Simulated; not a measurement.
# Simulated STM of Cu(111)-(2x2)-Te, top site, part 2 of 2

Wanted: filled- and empty-state images of Cu(111)-(2x2)-Te, top site.

Plane-wave DFT, PBEsol, built-in PAW (the session's first sound run).

So far, work function, upper face (eV): step 2 (relaxing the slab) 4.89; step 3 (images and spectra) 4.87.

**4. Another functional: hamiltonian.xc = "pbe"**

This step: plane-wave DFT, PBE, built-in PAW; Tersoff-Hamann images, but for the change named below.

The geometry is kept and the functional is PBE; other changes against the main runs: but for the change named below files.

input.yaml

```yaml
crystal:
  lattice:
    - [5.1053109602, 0.0, 0.0]
    - [2.5526554801, 4.4213289857, 0.0]
    - [0.0, 0.0, 26.0061739527]
  atoms:
    - { symbol: Cu, position: [0.0, 0.0, 0.3268454643] }
    - { symbol: Cu, position: [0.0, 0.5, 0.3268454643] }
    - { symbol: Cu, position: [0.5, 0.0, 0.3268454643] }
    - { symbol: Cu, position: [0.5, 0.5, 0.3268454643] }
    - { symbol: Cu, position: [0.1666666667, 0.1666666667, 0.4069892977] }
    - { symbol: Cu, position: [0.1666666667, 0.6666666667, 0.4069892977] }
    - { symbol: Cu, position: [0.6666666667, 0.1666666667, 0.4069892977] }
    - { symbol: Cu, position: [0.6666666667, 0.6666666667, 0.4069892977] }
    - { symbol: Cu, position: [0.3333333333, 0.3333333333, 0.4872848241] }
    - { symbol: Cu, position: [0.3419338251, 0.8290330874, 0.4840995919] }
    - { symbol: Cu, position: [0.8290330874, 0.3419338251, 0.4840995919] }
    - { symbol: Cu, position: [0.8290330874, 0.8290330874, 0.4840995919] }
    - { symbol: Cu, position: [0.0, 0.0, 0.554343208] }
    - { symbol: Cu, position: [-0.0016506404, 0.5008253202, 0.5670548095] }
    - { symbol: Cu, position: [0.5008253202, -0.0016506404, 0.5670548095] }
    - { symbol: Cu, position: [0.5008253202, 0.5008253202, 0.5670548095] }
    - { symbol: Te, position: [0.0, 0.0, 0.6443018796] }
kpoints:
  mp_grid: { grid: [12, 12, 1] }
hamiltonian:
  xc: pbe
scf:
  occupations: { method: fermi_dirac, width: 0.05 }
  convergence: { dr2_threshold: 1.0e-09 }
  n_extra_bands: 33
efield:
  axis: 3
  dipole_correction: true
  ramp_position: 0.97
  ramp_width: 0.06
output:
  band_densities: [{ e_range: [-1.0, 0] }, { e_range: [0, 1.0] }]
  write_potential: true
  write_density: true
  volumetric_format: npy
```

Run with:

```bash
dft run input.yaml --threads 4 --pin off --max-ram 12288MiB --backend cpu --events-out ev --progress --plain --runs-dir out
```

Run time: 2.4 min. Hardware: 4 threads of Arm Neoverse V1, shared host; peak memory 3.7 GiB; 9.7 min of CPU time.

Numbers from this step:

| Item | Value |
| --- | --- |
| energy at zero smearing | -112979.4567 eV |
| work function, upper face | 4.825 eV |
| work function, lower face | 4.784 eV |
| dipole along the normal | -0.005175 e·Å |
| decay constant at -1 V | 1.297 Å⁻¹ |
| decay constant at +1 V | 1.183 Å⁻¹ |
| step between the vacuum levels | 0.04147 eV |

Tip height over the top atom over a1 and a2. Constant current at the density 3.633e-04 e/Å^3, sample bias -1 V.

Ten even steps from '_' (1.74 Å) to '@' (2.87 Å):
```
@@@@@@@@%%%%##++==----==++##%%%%@@@@
@@@@@@@@%%%%##**==--::--==**##%%%%@@
@@@@@@@@%%%%##**==--::::--==**##%%%%
%%%%%%%%%%%%##**++--......--++**##%%
##%%%%%%%%####**==--..____..--==**##
**##########**++==--..______..--==++
++++********++++==--::..____..::--==
--======++======----::::......::::--
::----------------::----------------
----::::::..::::::----======++======
++==--::..____..::--==++++********++
**++==--::______::--==++**##########
####**==--..____..--==**####%%%%%%%%
%%%%##**++--::..::--++**##%%%%%%%%%%
@@%%%%##**==--::::--==**##%%%%@@@@@@
@@@@%%%%##**==--::--==**##%%%%@@@@@@
@@@@@@%%%%##++==----==++##%%%%@@@@@@
@@@@@@@@%%##**++--::--++**##%%@@@@@@
```
Columns: a1 from 0 to 0.944; rows upwards: a2 from 0 to 0.944.

Tip height over the top atom over a1 and a2. Constant current at the density 2.993e-04 e/Å^3, sample bias +1 V.

Ten even steps from '_' (1.75 Å) to '@' (2.88 Å):
```
@@@@@@@@%%##**++==::::==++**##%%@@@@
@@@@@@@@%%%%##**==--::--==**##%%%%@@
@@@@@@@@%%%%##**==--::::--==**##%%%%
%%%%%%%%%%####**==--......--==**####
####%%%%####****==--..____..--==****
****######****++==--..______..--==++
==++********++====--::..____..::--==
--==============--::::::......::::::
::::------------::::::------------::
--::::::......::::::--==============
====--::..____..::--====++********++
**++==--..______..--==++****######**
##****==--..____..--==****####%%%%##
%%####**==--......--==**####%%%%%%%%
@@%%%%##**==--::::--==**##%%%%@@@@@@
@@@@%%%%##**==--::--==**##%%%%@@@@@@
@@@@@@%%##**++==::::==++**##%%@@@@@@
@@@@@@@@%%##**==--::--==**##%%@@@@@@
```
Columns: a1 from 0 to 0.944; rows upwards: a2 from 0 to 0.944.

The work function comes to 4.83 eV, -0.05 eV from the first level.

**5. Another functional: hamiltonian.xc = "lda"**

This step: plane-wave DFT, LDA, built-in PAW; Tersoff-Hamann images, but for the change named below.

The geometry is kept and the functional is LDA; other changes against the main runs: but for the change named below files.

input.yaml, as its differences from that of step 4:

```diff
@@ -26,3 +26,3 @@
 hamiltonian:
-  xc: pbe
+  xc: lda
 scf:
```

Run time: 2.3 min. Hardware: 4 threads; peak memory 3.6 GiB.

Numbers from this step:

| Quantity | Value |
| --- | --- |
| energy at zero smearing | -111713.7531 eV |
| work function, upper face | 5.063 eV |
| work function, lower face | 5.141 eV |
| dipole along the normal | 0.009809 e·Å |
| decay constant at -1 V | 1.330 Å⁻¹ |
| decay constant at +1 V | 1.220 Å⁻¹ |
| step between the vacuum levels | -0.07865 eV |

Tip height over the top atom over a1 and a2. Constant current at the density 3.588e-04 e/Å^3, sample bias -1 V.

Ten even steps from '_' (1.79 Å) to '@' (2.86 Å):
```
@@@@@@@@%%##**++==::::==++**##%%@@@@
@@@@@@@@%%%%##++==--::--==++##%%%%@@
@@@@@@@@%%%%##**==--::::--==**##%%%%
%%%%%%%%%%####**==--......--==**####
####%%%%####**++==--..____..--==++**
****######****++==--..______..--==++
==++++****++++====--::..____..::--==
--==============--::::::......::::::
::::------------::::::------------::
--::::::......::::::--==============
====--::..____..::--====++++****++++
**++==--..______..--==++****######**
##**++==--..____..--==++**####%%%%##
%%####**==--......--==**####%%%%%%%%
@@%%%%##**==--::::--==**##%%%%@@@@@@
@@@@%%%%##++==--::--==++##%%%%@@@@@@
@@@@@@%%##**++==::::==++**##%%@@@@@@
@@@@@@@@%%##**==--::--==**##%%@@@@@@
```
Columns: a1 from 0 to 0.944; rows upwards: a2 from 0 to 0.944.

Tip height over the top atom over a1 and a2. Constant current at the density 2.964e-04 e/Å^3, sample bias +1 V.

Ten even steps from '_' (1.82 Å) to '@' (2.87 Å):
```
@@@@@@@@%%##**++--::::--++**##%%@@@@
@@@@@@@@%%%%##++==::::::==++##%%%%@@
@@@@@@@@%%%%##**==--....--==**##%%%%
%%%%%%%%%%####**==--......--==**####
####%%%%####**++==--..____..--==++**
****######****++==--..______..--==++
==++++****++++==--::....____....::--
----==========----::::..........::::
::::::--------::::::::::--------::::
--::::..........::::----==========--
==--::....____....::--==++++****++++
**++==--..______..--==++****######**
##**++==--..____..--==++**####%%%%##
%%####**==--......--==**####%%%%%%%%
@@%%%%##**==--....--==**##%%%%@@@@@@
@@@@%%%%##++==::::::==++##%%%%@@@@@@
@@@@@@%%##**++--::::--++**##%%@@@@@@
@@@@@@@@%%##**==--::--==**##%%@@@@@@
```
Columns: a1 from 0 to 0.944; rows upwards: a2 from 0 to 0.944.

The work function comes to 5.06 eV, +0.19 eV from the first level.

**6. A changed input**

This step: plane-wave DFT, PBEsol, built-in PAW; Tersoff-Hamann images.

A run with a changed input: it repeats the earlier run that gave the images with kpoints.mp_grid.grid from [12, 12, 1] to [4, 4, 1]; its output block differs too.

input.yaml, as its differences from that of step 5:

```diff
@@ -24,5 +24,5 @@
 kpoints:
-  mp_grid: { grid: [12, 12, 1] }
+  mp_grid: { grid: [4, 4, 1] }
 hamiltonian:
-  xc: lda
+  xc: pbesol
 scf:
```

Elapsed: 33 s, on 4 threads; peak memory 2 GiB; 98 s of CPU time.

| quantity | this run | earlier run | difference |
| --- | --- | --- | --- |
| work function, upper face (eV) | 4.794 | 4.871 | -0.077 |
| work function, lower face (eV) | 4.766 | 4.908 | -0.14 |
| dipole along the normal (e·Å) | -0.003436 | 0.004624 | -0.0081 |
| decay constant at -1 V (Å⁻¹) | 1.316 | 1.305 | 0.011 |
| corrugation at -1 V, setpoint from 2.5 Å (Å) | 1.121 | 1.146 | -0.025 |
| decay constant at +1 V (Å⁻¹) | 1.128 | 1.193 | -0.065 |
| corrugation at +1 V, setpoint from 2.5 Å (Å) | 0.9451 | 1.096 | -0.15 |

What moves beyond 0.01 in its unit (for the dipole 0.5 % and 5e-5 e·Å, for corrugations under 0.1 Å a tenth of their size): dipole along the normal (-0.00806 e·Å), corrugation at +1 V, setpoint from 2.5 Å (-0.151 Å), work function, lower face (-0.142 eV), work function, upper face (-0.0769 eV) and decay constant at +1 V (-0.0648 Å⁻¹), among others.

The change shows in the results, which are not taken further.

**7. A changed input**

Another changed input: it repeats the earlier run that gave the images with crystal.symmetry to detect: false and basis.ecutwfc to 400 eV; its output block differs too.

input.yaml, as its differences from that of step 6:

```diff
@@ -23,4 +23,5 @@
     - { symbol: Te, position: [0.0, 0.0, 0.6443018796] }
+  symmetry: { detect: false }
 kpoints:
-  mp_grid: { grid: [4, 4, 1] }
+  mp_grid: { grid: [12, 12, 1] }
 hamiltonian:
@@ -41 +42,3 @@
   volumetric_format: npy
+basis:
+  ecutwfc: "400 eV"
```

Elapsed: 8.8 min, on 4 threads; peak memory 7.7 GiB; 35 min of CPU time.

Numbers from this step:

| Item | Value |
| --- | --- |
| energy at zero smearing | -112317.7028 eV |
| work function, upper face | 4.871 eV |
| work function, lower face | 4.908 eV |
| dipole along the normal | 0.004638 e·Å |
| decay constant at -1 V | 1.305 Å⁻¹ |
| decay constant at +1 V | 1.193 Å⁻¹ |
| step between the vacuum levels | -0.03719 eV |

Tip height over the top atom over a1 and a2. Constant current at the density 3.580e-04 e/Å^3, sample bias -1 V.

Ten even steps from '0' (1.73 Å) to '9' (2.87 Å):
```
999988654224568899
999988764323467889
999988764322346788
888888764311134678
788887664310013466
667776654310001345
556666554321001234
344454443222111222
233333333223333332
332221222334444444
543210012345566665
654320002345667776
766431001346678888
887653212356788888
988764322346788999
998876432346788999
999886543345688999
999987653235678999
```
Columns: a1 from 0 to 0.944; rows upwards: a2 from 0 to 0.944.

Tip height over the top atom over a1 and a2. Constant current at the density 2.827e-04 e/Å^3, sample bias +1 V.

Ten even steps from '_' (1.78 Å) to '@' (2.88 Å):
```
@@@@@@@@%%##**++--::::--++**##%%@@@@
@@@@@@@@%%%%##++==::::::==++##%%%%@@
@@@@@@@@%%%%##**==--....--==**##%%%%
%%%%%%%%%%####**==--......--==**####
####%%%%####**++==--..____..--==++**
****######****++==--..______..--==++
==++++****++++==--::....____....::--
----==========----::::..........::::
::::::--------::::::::::--------::::
--::::..........::::----==========--
==--::....____....::--==++++****++++
**++==--..______..--==++****######**
##**++==--..____..--==++**####%%%%##
%%####**==--......--==**####%%%%%%%%
@@%%%%##**==--....--==**##%%%%@@@@@@
@@@@%%%%##++==::::::==++##%%%%@@@@@@
@@@@@@%%##**++--::::--++**##%%@@@@@@
@@@@@@@@%%##**==--::--==**##%%@@@@@@
```
Columns: a1 from 0 to 0.944; rows upwards: a2 from 0 to 0.944.

| quantity | this run | earlier run | difference |
| --- | --- | --- | --- |
| work function, upper face (eV) | 4.871 | 4.871 | -1.9e-5 |
| work function, lower face (eV) | 4.908 | 4.908 | 9.1e-5 |
| dipole along the normal (e·Å) | 0.004638 | 0.004624 | 1.4e-5 |
| decay constant at -1 V (Å⁻¹) | 1.305 | 1.305 | 8.9e-6 |
| corrugation at -1 V, setpoint from 2.5 Å (Å) | 1.146 | 1.146 | -4.9e-5 |
| decay constant at +1 V (Å⁻¹) | 1.193 | 1.193 | 1.2e-4 |
| corrugation at +1 V, setpoint from 2.5 Å (Å) | 1.096 | 1.096 | -3.9e-5 |

Nothing in the table moves by 0.01 in its unit (for the dipole 0.5 % and 5e-5 e·Å).

**8. Results**

* work function: 4.87 eV
* filled states, sample bias -0.3 V, setpoint the mean density at 2.5 Å: corrugation 1.3 Å, highest over Te
* filled states, sample bias -0.3 V, setpoint the mean density at 4 Å: corrugation 0.62 Å, highest over Te
* filled states, sample bias -1 V, setpoint the mean density at 2.5 Å: corrugation 1.1 Å, highest over Te
* filled states, sample bias -1 V, setpoint the mean density at 4 Å: corrugation 0.54 Å, highest over Te
* filled states, sample bias -2 V, setpoint the mean density at 2.5 Å: corrugation 1.1 Å, highest over Te
* filled states, sample bias -2 V, setpoint the mean density at 4 Å: corrugation 0.52 Å, highest over Te
* empty states, sample bias +0.3 V, setpoint the mean density at 2.5 Å: corrugation 1.2 Å, highest over Te
* empty states, sample bias +0.3 V, setpoint the mean density at 4 Å: corrugation 0.54 Å, highest over Te
* empty states, sample bias +1 V, setpoint the mean density at 2.5 Å: corrugation 1.1 Å, highest over Te
* empty states, sample bias +1 V, setpoint the mean density at 4 Å: corrugation 0.48 Å, highest over Te
* empty states, sample bias +2 V, setpoint the mean density at 2.5 Å: corrugation 0.99 Å, highest over Te
* empty states, sample bias +2 V, setpoint the mean density at 4 Å: corrugation 0.39 Å, highest over Te

The bright spots lie over Te in the filled states and over Te in the empty states, with corrugations from 0.39 to 1.3 Å. Between 3 and 5 Å the density falls as exp(−2κz) with κ from 1.03 to 1.32 Å⁻¹, so the current drops by a factor of 7.8 to 14 per ångström. The Tersoff-Hamann model takes an s-wave tip and leaves out forces between tip and sample. Images nearer than 3 Å are at the edge of what it can describe. The in-plane cell was held at the value typed in, not relaxed. Spin-orbit coupling is left out, which matters for the bands of elements this heavy.

[Logs are printed without paths, hosts, clocks, repeated set-up lines and the standing remarks that a program may print on its own settings, such as how far it seeks lower states.]

[Hosts, paths, dates, database ids (printed as entryN), source tags and the programs' standing remarks are cut or masked in the printed files.]
